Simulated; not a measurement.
# Pt(111) / 5.0 Å / 5 layers Re(0001) / 4.5 Å / Pt(111) under bias

How does Pt(111) / 5.0 Å / 5 layers Re(0001) / 4.5 Å / Pt(111) conduct as the bias rises, and where does the voltage fall?

Program: an electronic-structure code. Level of theory: plane-wave DFT, PBE, PAW files; density and current solved under bias between two reservoirs (Landauer), atoms on ideal sites; PAW set soft_1. Results are calculated unless marked as measured.

### Step 1. Set-up

The cell holds 27 atoms: 22 Pt and 5 Re. Cell: a = 2.773 Å, b = 2.773 Å, c = 77.622 Å, α = 90.0°, β = 90.0°, γ = 120.0°. It derives from Pt and Re. Regions: left lead, 11 atoms (11 Pt); right lead, 11 atoms (11 Pt); film, 5 atoms (5 Re). Vacuum lies along c.

### Step 2. With a voltage probe of 25 meV

The density is solved on a 8×8 mesh with one point along the slab's normal, since vacuum closes the cell; the transmission takes a finer 16×16 mesh, because tunnelling weighs small parts of the zone. The current is taken at 300 K, and the energy step of 0.036 eV resolves that Fermi function; the density is filled with the wider smearing of 0.1 eV, which the coarser mesh needs. The outer part of each lead acts as a reservoir. The middle film gets a voltage probe: a level width of 0.025 eV and a Fermi level of its own, at which no net current enters it.

File input.yaml:

```yaml
crystal:
  lattice:
    - [2.7731313745, 0.0, 0.0]
    - [-1.3865656872, 2.4016022183, 0.0]
    - [0.0, 0.0, 77.6223243239]
  atoms:
    - { symbol: Pt, position: [0.0, 0.0, 0.0901802421] }
    - { symbol: Pt, position: [0.3333333333, 0.6666666667, 0.1193503591] }
    - { symbol: Pt, position: [0.6666666667, 0.3333333333, 0.1485204762] }
    - { symbol: Pt, position: [0.0, 0.0, 0.1776905932] }
    - { symbol: Pt, position: [0.3333333333, 0.6666666667, 0.2068607103] }
    - { symbol: Pt, position: [0.6666666667, 0.3333333333, 0.2360308273] }
    - { symbol: Pt, position: [0.0, 0.0, 0.2652009444] }
    - { symbol: Pt, position: [0.3333333333, 0.6666666667, 0.2943710614] }
    - { symbol: Pt, position: [0.6666666667, 0.3333333333, 0.3235411784] }
    - { symbol: Pt, position: [0.0, 0.0, 0.3527112955] }
    - { symbol: Pt, position: [0.3333333333, 0.6666666667, 0.3818814125] }
    - { symbol: Re, position: [0.6666666667, 0.3333333333, 0.4462958712] }
    - { symbol: Re, position: [0.3333333333, 0.6666666667, 0.4747582971] }
    - { symbol: Re, position: [0.6666666667, 0.3333333333, 0.5032207229] }
    - { symbol: Re, position: [0.3333333333, 0.6666666667, 0.5316831488] }
    - { symbol: Re, position: [0.6666666667, 0.3333333333, 0.5601455747] }
    - { symbol: Pt, position: [0.0, 0.0, 0.6181185875] }
    - { symbol: Pt, position: [0.3333333333, 0.6666666667, 0.6472887045] }
    - { symbol: Pt, position: [0.6666666667, 0.3333333333, 0.6764588216] }
    - { symbol: Pt, position: [0.0, 0.0, 0.7056289386] }
    - { symbol: Pt, position: [0.3333333333, 0.6666666667, 0.7347990556] }
    - { symbol: Pt, position: [0.6666666667, 0.3333333333, 0.7639691727] }
    - { symbol: Pt, position: [0.0, 0.0, 0.7931392897] }
    - { symbol: Pt, position: [0.3333333333, 0.6666666667, 0.8223094068] }
    - { symbol: Pt, position: [0.6666666667, 0.3333333333, 0.8514795238] }
    - { symbol: Pt, position: [0.0, 0.0, 0.8806496409] }
    - { symbol: Pt, position: [0.3333333333, 0.6666666667, 0.9098197579] }
kpoints:
  mp_grid: { grid: [8, 8, 1] }
hamiltonian:
  xc: pbe
  pseudopotentials: { kind: paw, paw: { folder: soft_1 } }
scf:
  occupations: { method: fermi_dirac, width: 0.1 }
  max_iter: 80
output:
  current_voltage:
    leads: [[4, 5], [20, 21]]
    bias: [0.5]
    kmesh: [16, 16]
    de: 0.036
    electrode_ends: [10, 16]
    voltage_probe: { sites: [11, 15], broadening: 0.025 }
  write_potential: true
  write_density: true
  volumetric_format: npy
```

Run with:

```bash
> dft run input.yaml --threads 4 --pin off --max-ram 15360MiB --backend cpu --events-out ev --progress --plain --runs-dir out
```

Numbers of over 12 decimals in the logs are rounded to 6 here.

What it wrote:

```text
Engine: dft, aarch64-unknown-linux-gnu
Pseudopotentials: kind: paw
Pseudopotential: Pt, paw, valence charge 18, recommended cutoff 420 eV (normal), soft_1/Pt.paw
Pseudopotential: Re, paw, valence charge 15, recommended cutoff 420 eV (normal), soft_1/Re.paw
Functional definition: PBE
  parameter kappa = 0.804
  parameter beta = 0.066725
  exchange = pbe_x(kappa = kappa, mu = beta*pi^2/3)
  correlation = pbe_c(beta = beta)
Crystal: 27 atoms, lattice volume = 516.961 Å³
Basis set: ecut = 420 eV, 10171 PW (Γ)
Bands: 283, of which v1, the nominal top of the filled ones, is band 236 counted from 1 (235 counted from 0)
Symmetry: 6 space group operations
Space group: P3m1 (ITA 156), of the structure as read, at distance tolerance 8.0e-5 Å
k-points: 10 of 64 (time reversal used)
Non-local potential: Pt, projectors of the file, l = 0: 3, l = 1: 2, l = 2: 2, l = 3: 1
Non-local potential: Re, projectors of the file, l = 0: 3, l = 1: 2, l = 2: 2, l = 3: 1
PAW form: soft (Blöchl's): semilocal exchange-correlation on the pseudo side does not see the compensation charge
PAW one-centre angular grid: Pt, 590 points (default); XC on 64 Gauss nodes
PAW one-centre angular grid: Re, 590 points (default); XC on 64 Gauss nodes
Initial wavefunctions: pseudopotential atomic-orbital guess
Functional: x = pbe(κ = 0.804, μ = 0.219515), c = pbe(β = 0.066725)
SCF iter   1: F=—  HF=-329908.144683 eV  |F-HF|=—  |Δ(HF+E_count)|=         —  Δρ=1.17e-1  dr2=8.02e3  ethr=3.10e-3  ⟨swp⟩=6.6  Hψ=10211  notcnv=0  defer=75
preconditioner: auto → LDOS  [metal: Δε(μ)=0.003 eV  Ē_g=7.064 eV  σ=0.100 eV  W_gap=0.01  n_scr=156 (ndim 8)  ℏωp=26.1 eV  f_vac=0.183  D(μ)=40.89/eV (n_scr^D=494)  β→1.0]
SCF iter   2: F=—  HF=-329895.593234 eV  |F-HF|=—  |Δ(HF+E_count)|=    1.26e1  Δρ=7.57e-2  dr2=6.01e1  ethr=3.10e-3  ⟨swp⟩=3.1  Hψ=6824  notcnv=0  defer=150
SCF iter   3: F=—  HF=-329886.352428 eV  |F-HF|=—  |Δ(HF+E_count)|=    9.24e0  Δρ=1.89e-2  dr2=5.28e0  ethr=3.10e-3  ⟨swp⟩=3.2  Hψ=5934  notcnv=0  defer=198
SCF iter   4: F=—  HF=-329885.603206 eV  |F-HF|=—  |Δ(HF+E_count)|=   7.49e-1  Δρ=4.91e-3  dr2=7.68e-1  ethr=1.12e-3  ⟨swp⟩=3.0  Hψ=4915  notcnv=0  defer=190
SCF iter   5: F=—  HF=-329885.568395 eV  |F-HF|=—  |Δ(HF+E_count)|=   3.48e-2  Δρ=2.01e-3  dr2=1.35e-1  ethr=1.63e-4  ⟨swp⟩=2.4  Hψ=4111  notcnv=0  defer=190
SCF iter   6: F=—  HF=-329885.565748 eV  |F-HF|=—  |Δ(HF+E_count)|=   2.65e-3  Δρ=6.44e-4  dr2=1.12e-2  ethr=2.86e-5  ⟨swp⟩=1.9  Hψ=3280  notcnv=0  defer=190
SCF iter   7: F=—  HF=-329885.565991 eV  |F-HF|=—  |Δ(HF+E_count)|=   2.43e-4  Δρ=2.86e-4  dr2=1.95e-3  ethr=2.37e-6  ⟨swp⟩=2.0  Hψ=3751  notcnv=0  defer=190
SCF iter   8: F=—  HF=-329885.565985 eV  |F-HF|=—  |Δ(HF+E_count)|=   5.77e-6  Δρ=1.30e-4  dr2=3.79e-4  ethr=4.14e-7  ⟨swp⟩=1.9  Hψ=3341  notcnv=0  defer=190
SCF iter   9: F=—  HF=-329885.565988 eV  |F-HF|=—  |Δ(HF+E_count)|=   2.30e-6  Δρ=5.87e-5  dr2=7.67e-5  ethr=8.05e-8  ⟨swp⟩=2.0  Hψ=3443  notcnv=0  defer=190
SCF iter  10: F=—  HF=-329885.567185 eV  |F-HF|=—  |Δ(HF+E_count)|=   1.20e-3  Δρ=1.93e-5  dr2=6.55e-6  ethr=1.63e-8  ⟨swp⟩=2.0  Hψ=3711  notcnv=0  defer=190
SCF iter  11: F=—  HF=-329885.567184 eV  |F-HF|=—  |Δ(HF+E_count)|=   3.07e-7  Δρ=6.88e-6  dr2=8.54e-7  ethr=1.39e-9  ⟨swp⟩=2.4  Hψ=4100  notcnv=0  defer=190
SCF iter  12: F=—  HF=-329885.567184 eV  |F-HF|=—  |Δ(HF+E_count)|=   1.45e-8  Δρ=3.66e-6  dr2=1.86e-7  ethr=1.81e-10  ⟨swp⟩=2.3  Hψ=3953  notcnv=0  defer=190
SCF iter  13: F=-329885.567184 eV  HF=-329885.567184 eV  |F-HF|=4.74e-8  |Δ(HF+E_count)|=   6.05e-9  Δρ=1.96e-6  dr2=5.37e-8  ethr=2.12e-11  ⟨swp⟩=11.9  Hψ=9566  notcnv=0
SCF 1 converged in 13 iterations: F = -329885.567184 eV  dr2 = 5.37e-8
  greatest PAW one-centre occupation: 1.000 electrons in one spin orbital (limit 2), on the Pt atom at site 18 (counted from 0), in its partial waves of l = 0
bias +0 V, iteration  1: dr2 1.85e-1 eV, mean Fermi level 17.2480 eV
bias +0 V, iteration  2: dr2 7.48e-3 eV, mean Fermi level 17.2466 eV
bias +0 V, iteration  3: dr2 2.36e-3 eV, mean Fermi level 17.2479 eV
bias +0 V, iteration  4: dr2 3.79e-4 eV, mean Fermi level 17.2486 eV
bias +0 V, iteration  5: dr2 1.04e-4 eV, mean Fermi level 17.2493 eV
bias +0 V, iteration  6: dr2 1.36e-5 eV, mean Fermi level 17.2491 eV
bias +0 V, iteration  7: dr2 6.10e-6 eV, mean Fermi level 17.2491 eV
bias +0 V, iteration  8: dr2 2.80e-7 eV, mean Fermi level 17.2490 eV
bias +0 V, iteration  9: dr2 7.04e-8 eV, mean Fermi level 17.2490 eV
transmission: 183 of 1830 steps passed
transmission: 366 of 1830 steps passed
[...]
transmission: 1830 of 1830 steps passed
bias +0.5 V, iteration  1: dr2 3.00e3 eV, mean Fermi level 17.2805 eV
bias +0.5 V, iteration  2: dr2 5.57e2 eV, mean Fermi level 17.2718 eV
bias +0.5 V, iteration  3: dr2 1.09e1 eV, mean Fermi level 17.2604 eV
bias +0.5 V, iteration  4: dr2 1.49e0 eV, mean Fermi level 17.2662 eV
bias +0.5 V, iteration  5: dr2 1.80e-2 eV, mean Fermi level 17.2648 eV
bias +0.5 V, iteration  6: dr2 8.78e-3 eV, mean Fermi level 17.2655 eV
bias +0.5 V, iteration  7: dr2 4.14e-3 eV, mean Fermi level 17.2651 eV
bias +0.5 V, iteration  8: dr2 4.19e-4 eV, mean Fermi level 17.2652 eV
bias +0.5 V, iteration  9: dr2 8.99e-5 eV, mean Fermi level 17.2651 eV
bias +0.5 V, iteration 10: dr2 3.40e-5 eV, mean Fermi level 17.2651 eV
bias +0.5 V, iteration 11: dr2 3.32e-6 eV, mean Fermi level 17.2651 eV
bias +0.5 V, iteration 12: dr2 9.37e-7 eV, mean Fermi level 17.2651 eV
bias +0.5 V, iteration 13: dr2 8.28e-8 eV, mean Fermi level 17.2651 eV
transmission: 183 of 1830 steps passed
transmission: 366 of 1830 steps passed
[...]
transmission: 1830 of 1830 steps passed
bias +0.5 V, iteration  1: dr2 1.27e1 eV, mean Fermi level 17.2494 eV
bias +0.5 V, iteration  2: dr2 1.49e0 eV, mean Fermi level 17.2564 eV
bias +0.5 V, iteration  3: dr2 5.99e-2 eV, mean Fermi level 17.2478 eV
bias +0.5 V, iteration  4: dr2 3.44e-4 eV, mean Fermi level 17.2519 eV
bias +0.5 V, iteration  5: dr2 1.40e-3 eV, mean Fermi level 17.2512 eV
bias +0.5 V, iteration  6: dr2 1.68e-4 eV, mean Fermi level 17.2522 eV
bias +0.5 V, iteration  7: dr2 3.94e-6 eV, mean Fermi level 17.2518 eV
bias +0.5 V, iteration  8: dr2 4.21e-5 eV, mean Fermi level 17.2520 eV
bias +0.5 V, iteration  9: dr2 2.39e-6 eV, mean Fermi level 17.2519 eV
bias +0.5 V, iteration 10: dr2 3.49e-6 eV, mean Fermi level 17.2519 eV
bias +0.5 V, iteration 11: dr2 1.42e-6 eV, mean Fermi level 17.2519 eV
bias +0.5 V, iteration 12: dr2 1.04e-6 eV, mean Fermi level 17.2519 eV
bias +0.5 V, iteration 13: dr2 1.54e-7 eV, mean Fermi level 17.2519 eV
bias +0.5 V, iteration 14: dr2 9.14e-8 eV, mean Fermi level 17.2519 eV
transmission: 183 of 1830 steps passed
transmission: 366 of 1830 steps passed
[...]
transmission: 1830 of 1830 steps passed
bias +0.5 V, iteration  1: dr2 2.39e0 eV, mean Fermi level 17.2587 eV
bias +0.5 V, iteration  2: dr2 2.34e-1 eV, mean Fermi level 17.2559 eV
bias +0.5 V, iteration  3: dr2 1.64e-2 eV, mean Fermi level 17.2596 eV
bias +0.5 V, iteration  4: dr2 7.40e-5 eV, mean Fermi level 17.2577 eV
bias +0.5 V, iteration  5: dr2 2.62e-4 eV, mean Fermi level 17.2581 eV
bias +0.5 V, iteration  6: dr2 3.56e-5 eV, mean Fermi level 17.2577 eV
bias +0.5 V, iteration  7: dr2 8.09e-7 eV, mean Fermi level 17.2579 eV
bias +0.5 V, iteration  8: dr2 8.40e-6 eV, mean Fermi level 17.2578 eV
bias +0.5 V, iteration  9: dr2 5.70e-7 eV, mean Fermi level 17.2578 eV
bias +0.5 V, iteration 10: dr2 7.37e-7 eV, mean Fermi level 17.2578 eV
bias +0.5 V, iteration 11: dr2 3.01e-7 eV, mean Fermi level 17.2578 eV
bias +0.5 V, iteration 12: dr2 1.72e-7 eV, mean Fermi level 17.2578 eV
bias +0.5 V, iteration 13: dr2 4.00e-8 eV, mean Fermi level 17.2578 eV
transmission: 183 of 1830 steps passed
transmission: 366 of 1830 steps passed
[...]
transmission: 1830 of 1830 steps passed
WARN: The output density's exchange-correlation potential varies sharply where the density is thin. Do not read a vacuum level from v_tot or v_xc, or from such a field of the output density. On a cell that repeats whose density bears no net charge and no dipole along the vacuum's axis use v_es (v_loc + v_h of the components); under efield.dipole_correction with no amplitude use v_es + v_field, which holds any externa [...]
SCF converged after 13 iterations
Free energy (F): -329885.567184 eV
Harris-Foulkes:  -329885.567184 eV  (|F-HF|=4.74e-8)
Internal energy: -329884.067978 eV  (E = F + TS)
E sigma→0 (E₀):  -329884.817581 eV
Entropy (-TS):   -1.499206 eV (-55.526 meV/atom)
Fermi energy:    17.244770 eV
--- Per-component energies (eV) ---
  E_band       = -6079.403137
  E_kinetic    = 15737.634364
  E_local      = -631270.530552  (includes V_loc(G=0)·N_el)
  E_nonlocal   = 4887.325100
  E_hartree    = 309861.622392
  E_xc         = -6888.797875
  E_vxc        = -7413.905458  (∫ρ·V_xc dr)
  E_paw        = -252167.911850  (= ΣΔE_a)
  E_vpaw       = -7743.222971  (= ΣTr[D̂ρ^β])
  E_aug_tail   = 0.025316  (compensation charges beyond the density's cutoff)
  E_ewald      = 229956.565128
  E_smearing   = -1.499206  (= −TS)
  E_closure    = 0.000000  (closes the sum)
  Σ components = -329885.567184   (vs F -329885.567184, Δ=0.00e0)
--- Band table (eV; the first three rows and the last of 10) ---
  k-point 0: bands = [... 232 lower, 16.0392, 16.1166, 16.1803, 16.3312, 16.3312, 16.3330, 16.3330, 16.3337, ... 43 higher]
  k-point 1: bands = [... 232 lower, 16.1662, 16.1849, 16.2434, 16.2453, 16.2732, 16.3686, 16.3693, 16.4303, ... 43 higher]
  k-point 2: bands = [... 232 lower, 16.2934, 16.2967, 16.4554, 16.4560, 16.5423, 16.7384, 16.7391, 16.9085, ... 43 higher]
  k-point 9: bands = [... 232 lower, 17.2809, 17.2964, 17.2990, 17.3014, 18.3715, 19.3298, 19.3450, 20.0102, ... 43 higher]
--- Current–voltage curve ---
  leads      : [4, 5] from 7.00 to 29.64 and [20, 21] from 47.98 to 70.62 Å, reservoirs outside 21.41 and 56.21
  electrodes : end at 29.64 and 47.98 Å
  density    : 302 bands, filled at a thermal energy of 1.000e-1 eV; current at 300 K
  bias (V)   current (A)   every other point   every other energy   edges, levels   drop (V)   electrons moved   misfit (meV)   iterations
        +0      0.0000e0            0.0000e0             0.0000e0        0.0000e0     +0.000            0.00e0           28.5   9
      +0.5     2.4194e-6           2.1847e-6            2.4422e-6       4.0968e-9     +0.492           4.21e-3           29.0   40
  At 0 V the conductance is 4.6000e-6 S, 6.9070e13 S/m².
```

Elapsed: 19 min, on 4 threads of Arm Neoverse V1, shared host; peak memory 3.7 GiB; 65 min of CPU time.

This step gave:

```yaml
free_energy: -329885.5672 eV
energy_at_zero_smearing: -329884.8176 eV
fermi_energy: 17.24 eV
conductance_at_0_v: 6.91e13 S/m²
conductance_at_0_v_per_cell: 0.05937 G₀
current_at_0p5_v: 2.42e-6 A
voltage_drop_at_0p5_v: 0.4919 V
cell_area: 6.660 Å²
i_v_at_the_lowest_positive_bias_per_cell: 0.06245 G₀
```

Cell area 6.660 Å². The current through one cell, I by bias:

```csv
bias (V),"current through one cell, I (μA)"
0.000,0
0.500,2.42
```

Curves for up to five of the biases; the window between the two Fermi levels is ±V/2. Table of transmission per spin, zone mean by energy, zero at the mean Fermi level; read off at these points:

```csv
energy (eV),0 V,0.5 V
-0.540,-,0.0246
-0.504,-,0.0253
-0.468,-,0.0370
-0.432,-,0.0485
-0.396,-,0.0522
-0.360,-,0.0549
-0.324,-,0.0515
-0.288,0.0528,0.0477
-0.252,0.0467,0.0433
-0.216,0.0449,0.0378
-0.180,0.0443,0.0393
-0.144,0.0392,0.0363
-0.108,0.0416,0.0310
-0.072,0.0378,0.0291
-0.036,0.0363,0.0287
0.000,0.0292,0.0304
0.036,0.0277,0.0336
0.072,0.0280,0.0292
0.108,0.0264,0.0247
0.144,0.0210,0.0189
0.180,0.0192,0.0186
0.216,0.0174,0.0216
0.252,0.0191,0.0281
0.288,0.0243,0.0387
0.324,-,0.0519
0.360,-,0.0618
0.396,-,0.0659
0.432,-,0.0624
0.468,-,0.0543
0.504,-,0.0506
0.540,-,0.0413
```

The open channels of the leads at 0 V, zone mean by energy, zero at the Fermi level:

```csv
energy (eV),channels left,channels right
-0.288,1.91,1.91
-0.252,1.91,1.91
-0.216,1.81,1.81
-0.180,2,2
-0.144,2.05,2.05
-0.108,1.98,1.98
-0.072,2,2
-0.036,1.98,1.98
0.000,1.84,1.84
0.036,1.82,1.82
0.072,1.62,1.62
0.108,1.35,1.35
0.144,1.30,1.30
0.180,1.23,1.23
0.216,1.16,1.16
0.252,1.07,1.09
0.288,1.07,1.07
```

Table of Hartree potential energy less that at 0 V, planar mean, 0.5 V by z:

```csv
z (Å),"Hartree potential energy less that at 0 V, planar mean, 0.5 V (eV)"
0.0,0.00579
2.5,0.122
5.0,0.233
7.5,0.258
10.0,0.259
12.5,0.258
15.0,0.256
17.5,0.255
20.0,0.254
22.5,0.256
25.0,0.258
27.5,0.257
30.0,0.253
32.5,0.0658
35.0,-0.0272
37.5,-0.0333
40.0,-0.0460
42.5,-0.0573
45.0,-0.101
47.5,-0.233
50.0,-0.239
52.5,-0.240
55.0,-0.239
57.5,-0.238
60.0,-0.237
62.5,-0.237
65.0,-0.240
67.5,-0.240
70.0,-0.240
72.5,-0.224
75.0,-0.115
```

The biased cycles converged, and the potential of a lead differs from one period to the next by at most 29 meV, within some hundredths of an eV as wanted.

By hand: at 0.5 V the transmission averages 0.0292 per spin between −V/2 and V/2, so I ≈ G0 T V = 7.748×10⁻⁵ S × 0.0292 × 0.5 V = 1.1e-6 A, against 2.4e-6 A from the program's sum. The listed transmission is the coherent part alone; the rest of the current passes by way of the voltage probe.

(Part 1 of 2 ends here.)

[Logs are printed without paths, hosts, clocks, repeated set-up lines and the standing remarks that a program may print on its own settings, such as how far it seeks lower states.]

[Hosts, paths, dates, database ids (printed as entryN), source tags and the programs' standing remarks are cut or masked in the printed files.]
